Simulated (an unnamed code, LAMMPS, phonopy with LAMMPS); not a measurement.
# Na2ICl (R-3m): interatomic potentials against DFT phonons, part 2 of 5

Wanted: phonons and thermal properties of Na2ICl (R-3m) from fitted potentials, beside DFT.

unnamed code; DFT PBE, scalar-relativistic, plane waves, PAW (first level; the others are named where they enter).

So far. Step 2 (A first look): A gap of 4.0 eV opens on this mesh, so the crystal is taken as an insulator; the start stands at 1.1 GPa. Step 5 (Tight relaxation): The pressure is down to 0.004 GPa, small enough for phonons.

The structure was built from a prototype and need not be the compound's stable phase.

## (6) Reference phonons by linear response

Linear response needs no supercell and no finite shift, so it serves as the reference. The response to a field is asked too, for the Born charges and infrared strengths. Its interpolated bands hold the LO-TO term, so only solved modes are compared with the displaced cells.

File input.yaml:

```yaml
crystal:
  lattice:
    - [2.1656067846, 1.2503136617, 7.0855397524]
    - [-2.1656067846, 1.2503136617, 7.0855397524]
    - [0.0, -2.5006273184, 7.0855397533]
  atoms:
    - { symbol: Na, position: [0.740005468, 0.740005468, 0.740005468] }
    - { symbol: Na, position: [0.259994532, 0.259994532, 0.259994532] }
    - { symbol: Cl, position: [0.0, 0.0, 0.0] }
    - { symbol: I, position: [0.5, 0.5, 0.5] }
kpoints:
  mp_grid: { grid: [6, 6, 6] }
hamiltonian:
  xc: pbe
scf:
  occupations: { method: fixed }
output:
  eigenvalues: true
phonons:
  method: dfpt
  qmesh: [2, 2, 2]
  temperatures: { t_max: 1000, t_step: 50 }
  qpath:
    path:
      - [[0.0, 0.0, 0.0], [0.5, 0.5, 0.5], [0.8125746, 0.1874254, 0.5]]
      - [[0.5, -0.1874254, 0.1874254], [0.5, 0.0, 0.0], [0.0, 0.0, 0.0], [0.3437127, -0.3437127, 0.0]]
      - [[0.6562873, 0.0, 0.3437127], [0.5, 0.0, 0.5], [0.0, 0.0, 0.0]]
    npoints: 12
```

The run is started by

```
$ dft run input.yaml --threads 2 --pin off --max-ram 5120MiB --backend cpu --events-out ev --progress --plain --runs-dir out
```

Numbers of over 12 decimals in the logs are rounded to 6 here.

Output:

```text
Warning: phonons: the dynamical matrix that this run interpolates holds no multipole term above the dipole-dipole one, and a site of this crystal is no centre of inversion, so its interpolated transverse optical and acoustic branches and sound speeds can stay off near Gamma, and the density of states and the thermodynamics with them. What a run solves at a wave vector of phonons.qpoints, Gamma apart, where the deck admits one, is free of this, and under fd what a larger phonons.supercell samples
[...]
Crystal: 4 atoms, lattice volume = 115.113 Å³
Basis set: ecut = 420 eV, 2297 PW (Γ), exchange–correlation on 108×108×108 points (8 copies of the dense FFT grid, shifted against one another)
Bands: 26, of which v1, the nominal top of the filled ones, is band 21 counted from 1 (20 counted from 0)
Symmetry: 12 space group operations
k-points: 32 of 216
[...]
SCF iter   1: F=—  HF=-11571.318176 eV  |F-HF|=—  |Δ(HF+E_count)|=         —  Δρ=4.78e-4  dr2=5.18e-4  ethr=1.77e-3  ⟨swp⟩=5.3  Hψ=3024  notcnv=0  defer=95
[...]
SCF iter  12: F=-11571.316348 eV  HF=-11571.316348 eV  |F-HF|=1.09e-11  |Δ(HF+E_count)|=  8.19e-11  Δρ=5.62e-8  dr2=3.84e-12  ethr=1.00e-12  ⟨swp⟩=12.4  Hψ=5632  notcnv=0
SCF 1 converged in 12 iterations: F = -11571.316348 eV  dr2 = 3.84e-12
[...]
k-points: 68 of 216 (irreducible under 2 space group operations, time reversal used)
[...]
SCF iter   7: F=-11571.316348 eV  HF=-11571.316348 eV  |F-HF|=2.73e-11  |Δ(HF+E_count)|=  4.73e-11  Δρ=1.91e-7  dr2=2.51e-11  ethr=1.00e-12  ⟨swp⟩=1.2  Hψ=3761  notcnv=0
SCF 2 converged in 7 iterations: F = -11571.316348 eV  dr2 = 2.51e-11
NSCF: frozen V_eff on 5 k-points
DFPT response loops at Γ: preconditioner auto → Resta (q_TF=auto, 2.306 Å⁻¹)  ε∞=4.4 (no band partly filled); β = 1.00, the filter's whole step (`scf.mixing.beta` (0.50) is not read by the response loops at its default; to damp them type it under 1.00, their step now; it binds the ground state too); Broyden in place of MSR1
[...]
SCF converged after 12 iterations
Free energy (F): -11571.316348 eV
[...]
Internal energy: -11571.316348 eV  (E = F + TS)
E sigma→0 (E₀):  -11571.316348 eV
Fermi energy:    2.909923 eV
[...]
--- Band table (eV; the first three rows and the last of 32) ---
  k-point 0: bands = [... 17 lower, 0.9736, 2.0061, 2.9099, 2.9099, 6.0459, 8.2301, 10.9643, 10.9643, ... 1 higher]
  k-point 1: bands = [... 17 lower, 0.9229, 1.9534, 2.1946, 2.7666, 6.7280, 8.9783, 9.9999, 10.6086, ... 1 higher]
  k-point 2: bands = [... 17 lower, 0.8257, 1.1580, 1.8170, 2.5081, 7.9746, 8.7873, 9.4246, 10.3477, ... 1 higher]
  k-point 31: bands = [... 17 lower, 0.9784, 1.1461, 2.8957, 2.8957, 7.3138, 7.9323, 9.8431, 11.2954, ... 1 higher]
--- Phonons (Γ-DFPT): 6 representative perturbations + reference (Σ response iterations 18) ---
  ASR residual: 8.827e-5 → 0.000e0 eV/Å²; symmetrization residual: 8.244e-6 eV/Å²
  ASR residual per site (eV/Å²): 3.78e-5 3.78e-5 8.83e-5 2.12e-5
  Γ frequencies (cm⁻¹): 0.00 0.00 0.00 69.49 69.49 108.59 108.59 110.28 115.02 115.02 127.96 182.75
  Unit cell's response to a homogeneous field, on a k mesh of 6×6×6: 2 representative field directions (Σ response iterations 20)
  ε∞ (high-frequency dielectric tensor):
        3.004166     0.000000     0.000000
        0.000000     3.004166    -0.000000
        0.000000    -0.000000     2.895086
  ε⁰ (static dielectric tensor): not given — the deck does not say what the cell's rigid motions are, and on a molecule in a box or a wire the rigid rotations would enter the sum over the modes at Γ. For a crystal or a slab, whose only rigid motions are the translations, set phonons.rigid_motions: translations.
  Born effective charges Z* (e; rows j = field, columns β = displacement):
    site 0:
         1.15135   -0.00000    0.00000
        -0.00000    1.15135    0.00000
         0.00000    0.00000    1.18240
    site 1:
         1.15135    0.00000    0.00000
         0.00000    1.15135    0.00000
         0.00000    0.00000    1.18240
    site 2:
        -1.19136   -0.00000    0.00000
         0.00000   -1.19136   -0.00000
         0.00000   -0.00000   -1.29833
    site 3:
        -1.11133   -0.00000   -0.00000
        -0.00000   -1.11133    0.00000
         0.00000    0.00000   -1.06648
  Z* charge neutrality: 5.238e-5 e pre-enforcement
  k-mesh period / interband length: 26.0 Å / 1.69 Å = 15.35 at k = (0.0000, 0.0000, 0.0000), direct gap 3.136 eV — 14 or more, which is no proof of convergence
  optical modes at Γ without the LO–TO term, one row a degenerate level:
      ω (cm⁻¹)  modes    IR ((D/Å)²/amu)
         69.49      2             0.0101
        108.59      2             0.0000
        110.28      1             1.1092
        115.02      2             7.6075
        127.96      1             3.0005
        182.75      1             0.0000
  optical modes at Γ + LO–TO along q̂ = [1.0000, 0.0000, 0.0000]:
      ω (cm⁻¹)  modes    IR ((D/Å)²/amu)
         69.49      1             0.0050
         69.55      1             0.0003
        108.59      2             0.0000
        110.28      1             1.1092
        115.02      1             3.8037
        127.96      1             3.0005
        182.75      1             0.0000
        191.61      1             3.8084
  optical modes at Γ + LO–TO along q̂ = [0.0000, 1.0000, 0.0000]:
      ω (cm⁻¹)  modes    IR ((D/Å)²/amu)
         69.49      1             0.0050
         69.55      1             0.0003
        108.59      2             0.0000
        110.28      1             1.1092
        115.02      1             3.8037
        127.96      1             3.0005
        182.75      1             0.0000
        191.61      1             3.8084
  optical modes at Γ + LO–TO along q̂ = [0.0000, 0.0000, 1.0000]:
      ω (cm⁻¹)  modes    IR ((D/Å)²/amu)
         69.49      2             0.0101
        108.59      2             0.0000
        114.79      1             0.0178
        115.02      2             7.6075
        182.75      1             0.0000
        204.11      1             4.0920
--- Phonons (arbitrary-q DFPT): 4 irreducible q on the 2×2×2 mesh ---
  q = [0.0000, 0.0000, 0.0000] (star 1, of the zone-centre solve; hermiticity 7.35e-6, symmetrization 6.69e-9): -0.00 -0.00 0.00 69.49 69.49 108.59 108.59 110.28 115.02 115.02 127.96 182.75
  q = [0.0000, 0.0000, -0.5000] (star 3, 9 solved perturbations on 68 of 216 k-point pairs; hermiticity 4.44e-6, symmetrization 6.60e-13): 45.70 59.43 65.99 86.49 109.30 111.99 113.77 119.86 121.29 125.06 150.44 154.08
  q = [0.0000, -0.5000, -0.5000] (star 3, 6 solved perturbations in 540 linear systems a pass and spin channel, the states on 112 of 216 k-point pairs; hermiticity 5.38e-6, symmetrization 1.12e-7): 41.75 46.82 65.32 84.87 103.47 106.09 110.66 119.43 123.44 125.79 137.00 182.24
[...]
sum rule: each row above includes the acoustic sum rule's correction from the zone centre's row sums; it moved no ω² by more than (0.82 cm⁻¹)²
  mesh force constants: q→R imaginary residual 1.43e-17; ASR residual 8.827e-5 → 0.000e0 eV/Å²; symmetrization residual 6.661e-16 eV/Å²
  interpolated dispersion: 88 rows × 12 modes
  density of states and harmonic sums: on the 18×18×18 q-mesh, interpolated from the force constants of a 2×2×2 supercell (with the dipole–dipole term)
  largest difference from the sums on the solved wave vectors: F 8.72e-2 eV, S 1.20e-4 and C_V 3.22e-5 eV/K
  zero-point energy: 0.076824 eV/cell   skipped modes (ω ≤ 0): 3   left out of the sums: 4.29e-5 of the cell's modes: C_V's classical limit lies that fraction below 3 k_B per atom; for a crystal, a wire or a layer, F and S can be off by more, and a phonons.interpolated_qmesh denser along its periods is the remedy for the sampling
```

Wall time 19 min (2 threads of Arm Neoverse N1, shared host); peak memory 1.3 GiB; 38 min of CPU time.

Worked out from the results:

```
sum-rule residual before enforcement                               : 8.83e-5 eV/Å²
miss of the charge sum rule                                        : 5.24e-5 e
lowest frequency on the path                                       : 0 cm⁻¹
share of modes beyond 3i cm⁻¹ on the dense interpolated mesh       : 0
mean frequency                                                     : 103.3 cm⁻¹
Debye temperature (second moment)                                  : 205 K
logarithmic mean frequency                                         : 94.5 cm⁻¹
highest optical zone-centre mode (no LO-TO term)                   : 182.8 cm⁻¹
lowest optical zone-centre mode                                    : 69.49 cm⁻¹
mean high-frequency dielectric constant                            : 2.968
largest Born charge in size (third of the trace)                   : 1.227 e
highest mode moved by the LO-TO term                               : 204.1 cm⁻¹
lowest mode on the q mesh (acoustic ones at the zone centre apart) : 34.65 cm⁻¹
zero-point energy per atom                                         : 19.21 meV
```

Frequencies (cm⁻¹) at each irreducible wavevector; negative means imaginary. Frequencies by wavevector:

```
 q (fractions)  star  mode 1  mode 2  mode 3  mode 4  mode 10  mode 11  mode 12
         0 0 0     1       0       0       0   69.49      115      128    182.8
      0 0 -0.5     3    45.7   59.43   65.99   86.49    125.1    150.4    154.1
   0 -0.5 -0.5     3   41.75   46.82   65.32   84.87    125.8      137    182.2
-0.5 -0.5 -0.5     1   34.65   34.65   56.59   57.57    112.9    184.8    204.2
```

No LO-TO term; unit eigenvectors of the mass-weighted matrix. The modes at Γ (shares of kinetic energy by element, %):

```
mode  frequency (cm⁻¹)  Na %  Cl %  I %
   1               0.0    22    17   61
   2               0.0    22    17   61
   3               0.0    22    17   61
   4              69.5     6    61   32
   5              69.5     6    61   32
   6             108.6   100     0    0
   7             108.6   100     0    0
   8             110.3    48    14   38
   9             115.0    71    22    7
  10             115.0    71    22    7
  11             128.0    30    69    1
  12             182.7   100     0    0
```

Displacements in mode 4 (69.5 cm⁻¹), the largest set to 1:
```
Na1  0.11  0.28  0.00
Na2  0.11  0.28  0.00
Cl3  0.39  1.00  0.00
I4  -0.15 -0.38  0.00
```

Displacements in mode 12 (182.7 cm⁻¹), the largest set to 1:
```
Na1  0.00  0.00  1.00
Na2  0.00  0.00 -1.00
Cl3  0.00  0.00  0.00
I4   0.00  0.00  0.00
```

Transverse modes. Lines of the infrared spectrum (strongest = 100):

```
position (cm⁻¹)  label  IR intensity ((D/Å)²/amu), degenerate modes summed, relative
             70     Eu                                                           0.1
            109     Eg                                                           0.0
            110    A2u                                                            15
            115     Eu                                                           100
            128    A2u                                                            39
            183    A1g                                                           0.0
```

The lowest mode on the 2×2×2 mesh, acoustic ones at Γ apart, lies at 35 cm⁻¹.

## (7) The level's own cell, LAMMPS embedded-ion method (alkali halides)

A level has its own equilibrium cell, which is sought here. A fitted potential has no electrons, so forces cost next to nothing and the supercell can be larger; its curvature is only as good as its fit.

This step: embedded-ion method (alkali halides) interatomic potential (LAMMPS 22 Jul 2025).

File relax.py:

```python
import os
import numpy as np
from ase.io import read, write
from ase.calculators.lammpslib import LAMMPSlib
from ase.constraints import FixSymmetry
from ase.optimize import BFGS
from ase.filters import FrechetCellFilter

def calculator(label):
    return LAMMPSlib(lmpcmds=['pair_style eim', 'pair_coeff * * Na Cl Id ffield.eim Na Cl Id'],
                     atom_types={'Na': 1, 'Cl': 2, 'I': 3}, lammps_header=['units metal', 'atom_style charge', 'atom_modify map array sort 0 0'], log_file=label + '.lammps', keep_alive=True)

atoms = read('POSCAR')
atoms.set_constraint(FixSymmetry(atoms, symprec=1e-3))
atoms.calc = calculator('relax')
opt = BFGS(FrechetCellFilter(atoms), trajectory='relax.traj')
if not opt.run(fmax=0.002, steps=80):
    raise RuntimeError('relaxation not converged')
print('cell', atoms.cell.cellpar().round(4), 'volume per atom', round(atoms.get_volume() / len(atoms), 4))
```

File POSCAR:

```
Na Cl I 
 1.0000000000000000
     2.1656067845699019    1.2503136617136945    7.0855397524426937
    -2.1656067845699019    1.2503136617136945    7.0855397524426937
    -0.0000000000000000   -2.5006273183772434    7.0855397533338422
 Na  Cl  I  
   2   1   1
Direct
  0.7400054679830320  0.7400054679830320  0.7400054679830324
  0.2599945320169679  0.2599945320169679  0.2599945320169680
 -0.0000000000000000 -0.0000000000000000  0.0000000000000000
  0.4999999999999999  0.5000000000000000  0.5000000000000000
```

The run is started by

```
$ python relax.py
```

Output:

```text
[clock times left out]
Step          Energy          fmax
BFGS:    0      -11.269009        0.556697
BFGS:    1      -11.276663        0.501724
BFGS:    2      -11.306457        0.155922
BFGS:    3      -11.307304        0.119474
BFGS:    4      -11.309423        0.075758
BFGS:    5      -11.310823        0.064770
[...]
BFGS:   10      -11.311316        0.007868
BFGS:   11      -11.311325        0.003719
BFGS:   12      -11.311326        0.000846
cell [ 7.3565  7.3565  7.3565 34.1254 34.1254 34.1254] volume per atom 27.9279
```

The steps of the relaxation:

```
step  energy less that of the first step (eV)  largest force (eV/Å)  volume (Å³)
   1                                   0.0000                0.2352       115.11
   2                                  -0.0077                0.2224       114.66
   3                                  -0.0374                0.0865       110.96
   4                                  -0.0383                0.0873       111.24
   5                                  -0.0404                0.0636       111.76
   6                                  -0.0418                0.0223       111.96
   7                                  -0.0422                0.0056       111.85
   8                                  -0.0423                0.0105       111.76
   9                                  -0.0423                0.0098       111.72
  10                                  -0.0423                0.0073       111.69
  11                                  -0.0423                0.0034       111.67
  12                                  -0.0423                0.0003       111.69
  13                                  -0.0423                0.0003       111.71
```

```
conventional cell, symmetrised  before   after  change
                         a (Å)   4.331   4.317  -0.3 %
                         b (Å)   4.331   4.317  -0.3 %
                         c (Å)  21.257  20.764  -2.3 %
              volume (Å³/atom)   28.78   27.93  -3.0 %
```

The atoms that moved most (Å, as changes of fractional coordinates times the final cell):

```
atom     dx     dy      dz  length
 Na1  0.000  0.000  -0.050   0.050
 Na2  0.000  0.000   0.050   0.050
```

The relaxed structure:

```cif
data_structure
_symmetry_space_group_name_H-M 'P 1'
_symmetry_Int_Tables_number 1
_cell_length_a 7.3565
_cell_length_b 7.3565
_cell_length_c 7.3565
_cell_angle_alpha 34.125
_cell_angle_beta 34.125
_cell_angle_gamma 34.125
_cell_volume 111.71
loop_
_atom_site_label
_atom_site_type_symbol
_atom_site_fract_x
_atom_site_fract_y
_atom_site_fract_z
_atom_site_occupancy
Na1 Na 0.73762 0.73762 0.73762 1
Na2 Na 0.26238 0.26238 0.26238 1
Cl3 Cl 0.00000 0.00000 0.00000 1
I4 I 0.50000 0.50000 0.50000 1
```

Numbers from this step:

| Quantity | Value |
| --- | --- |
| volume per atom | 27.93 Å³ |

Its volume is 3.0 % below that of the first level.

## (8) Forces on displaced supercells, LAMMPS embedded-ion method (alkali halides) (own cell)

Moving one atom of a 3×3×3 supercell by 0.02 Å and reading all forces gives a row of force constants; symmetry keeps the number of cells small.

File forces.py:

```python
import os
import numpy as np
from ase.io import read, write
from ase.calculators.lammpslib import LAMMPSlib
from glob import glob

def calculator(label):
    return LAMMPSlib(lmpcmds=['pair_style eim', 'pair_coeff * * Na Cl Id ffield.eim Na Cl Id'],
                     atom_types={'Na': 1, 'Cl': 2, 'I': 3}, lammps_header=['units metal', 'atom_style charge', 'atom_modify map array sort 0 0'], log_file=label + '.lammps', keep_alive=True)

forces = []
for name in sorted(glob('POSCAR-*')):
    atoms = read(name, format='vasp')
    atoms.calc = calculator(name.replace('POSCAR', 'disp'))
    forces.append(atoms.get_forces())
    print(name, 'energy', round(atoms.get_potential_energy(), 6), 'eV  largest force', round(float(abs(forces[-1]).max()), 5), 'eV/A', flush=True)
np.save('forces.npy', np.array(forces))
```

File POSCAR:

```
Na Cl I 
 1.0000000000000000
     2.1585265882541260    1.2462259067814851    6.9213787999999994
    -2.1585265882541269    1.2462259067814863    6.9213787999999994
     0.0000000000000000   -2.4924518135629672    6.9213787999999985
 Na  Cl  I  
   2   1   1
Direct
  0.7376175999999999  0.7376176000000001  0.7376176000000000
  0.2623824000000000  0.2623824000000000  0.2623824000000000
  0.0000000000000000 -0.0000000000000000 -0.0000000000000000
  0.4999999999999999  0.5000000000000002  0.4999999999999999
```

File displace.py:

```python
import phonopy
from phonopy.interface.calculator import read_crystal_structure, write_supercells_with_displacements

cell, info = read_crystal_structure('POSCAR', interface_mode='vasp')
ph = phonopy.Phonopy(cell, supercell_matrix=[3, 3, 3], primitive_matrix='P')
ph.generate_displacements(distance=0.02)
write_supercells_with_displacements('vasp', ph.supercell, ph.supercells_with_displacements)
ph.save('phonopy_disp.yaml')
print(len(ph.supercells_with_displacements), 'displaced supercells of', len(ph.supercell), 'atoms')
```

The run is started by

```
$ python displace.py
$ python forces.py
```

Output:

```text
POSCAR-001 energy -305.404939 eV  largest force 0.08165 eV/A
POSCAR-002 energy -305.40495 eV  largest force 0.08072 eV/A
POSCAR-003 energy -305.40415 eV  largest force 0.16029 eV/A
POSCAR-004 energy -305.404234 eV  largest force 0.14108 eV/A
```

The largest force components lie between 0.081 and 0.16 eV/Å.

(Part 2 of 5 ends here.)

[Host names and launcher messages were left out of these logs when they were recorded.]

[Logs are printed without paths, hosts, clocks, repeated set-up lines and the standing remarks that a program may print on its own settings, such as how far it seeks lower states.]

[Hosts, paths, dates, database ids (printed as entryN), source tags and the programs' standing remarks are cut or masked in the printed files.]
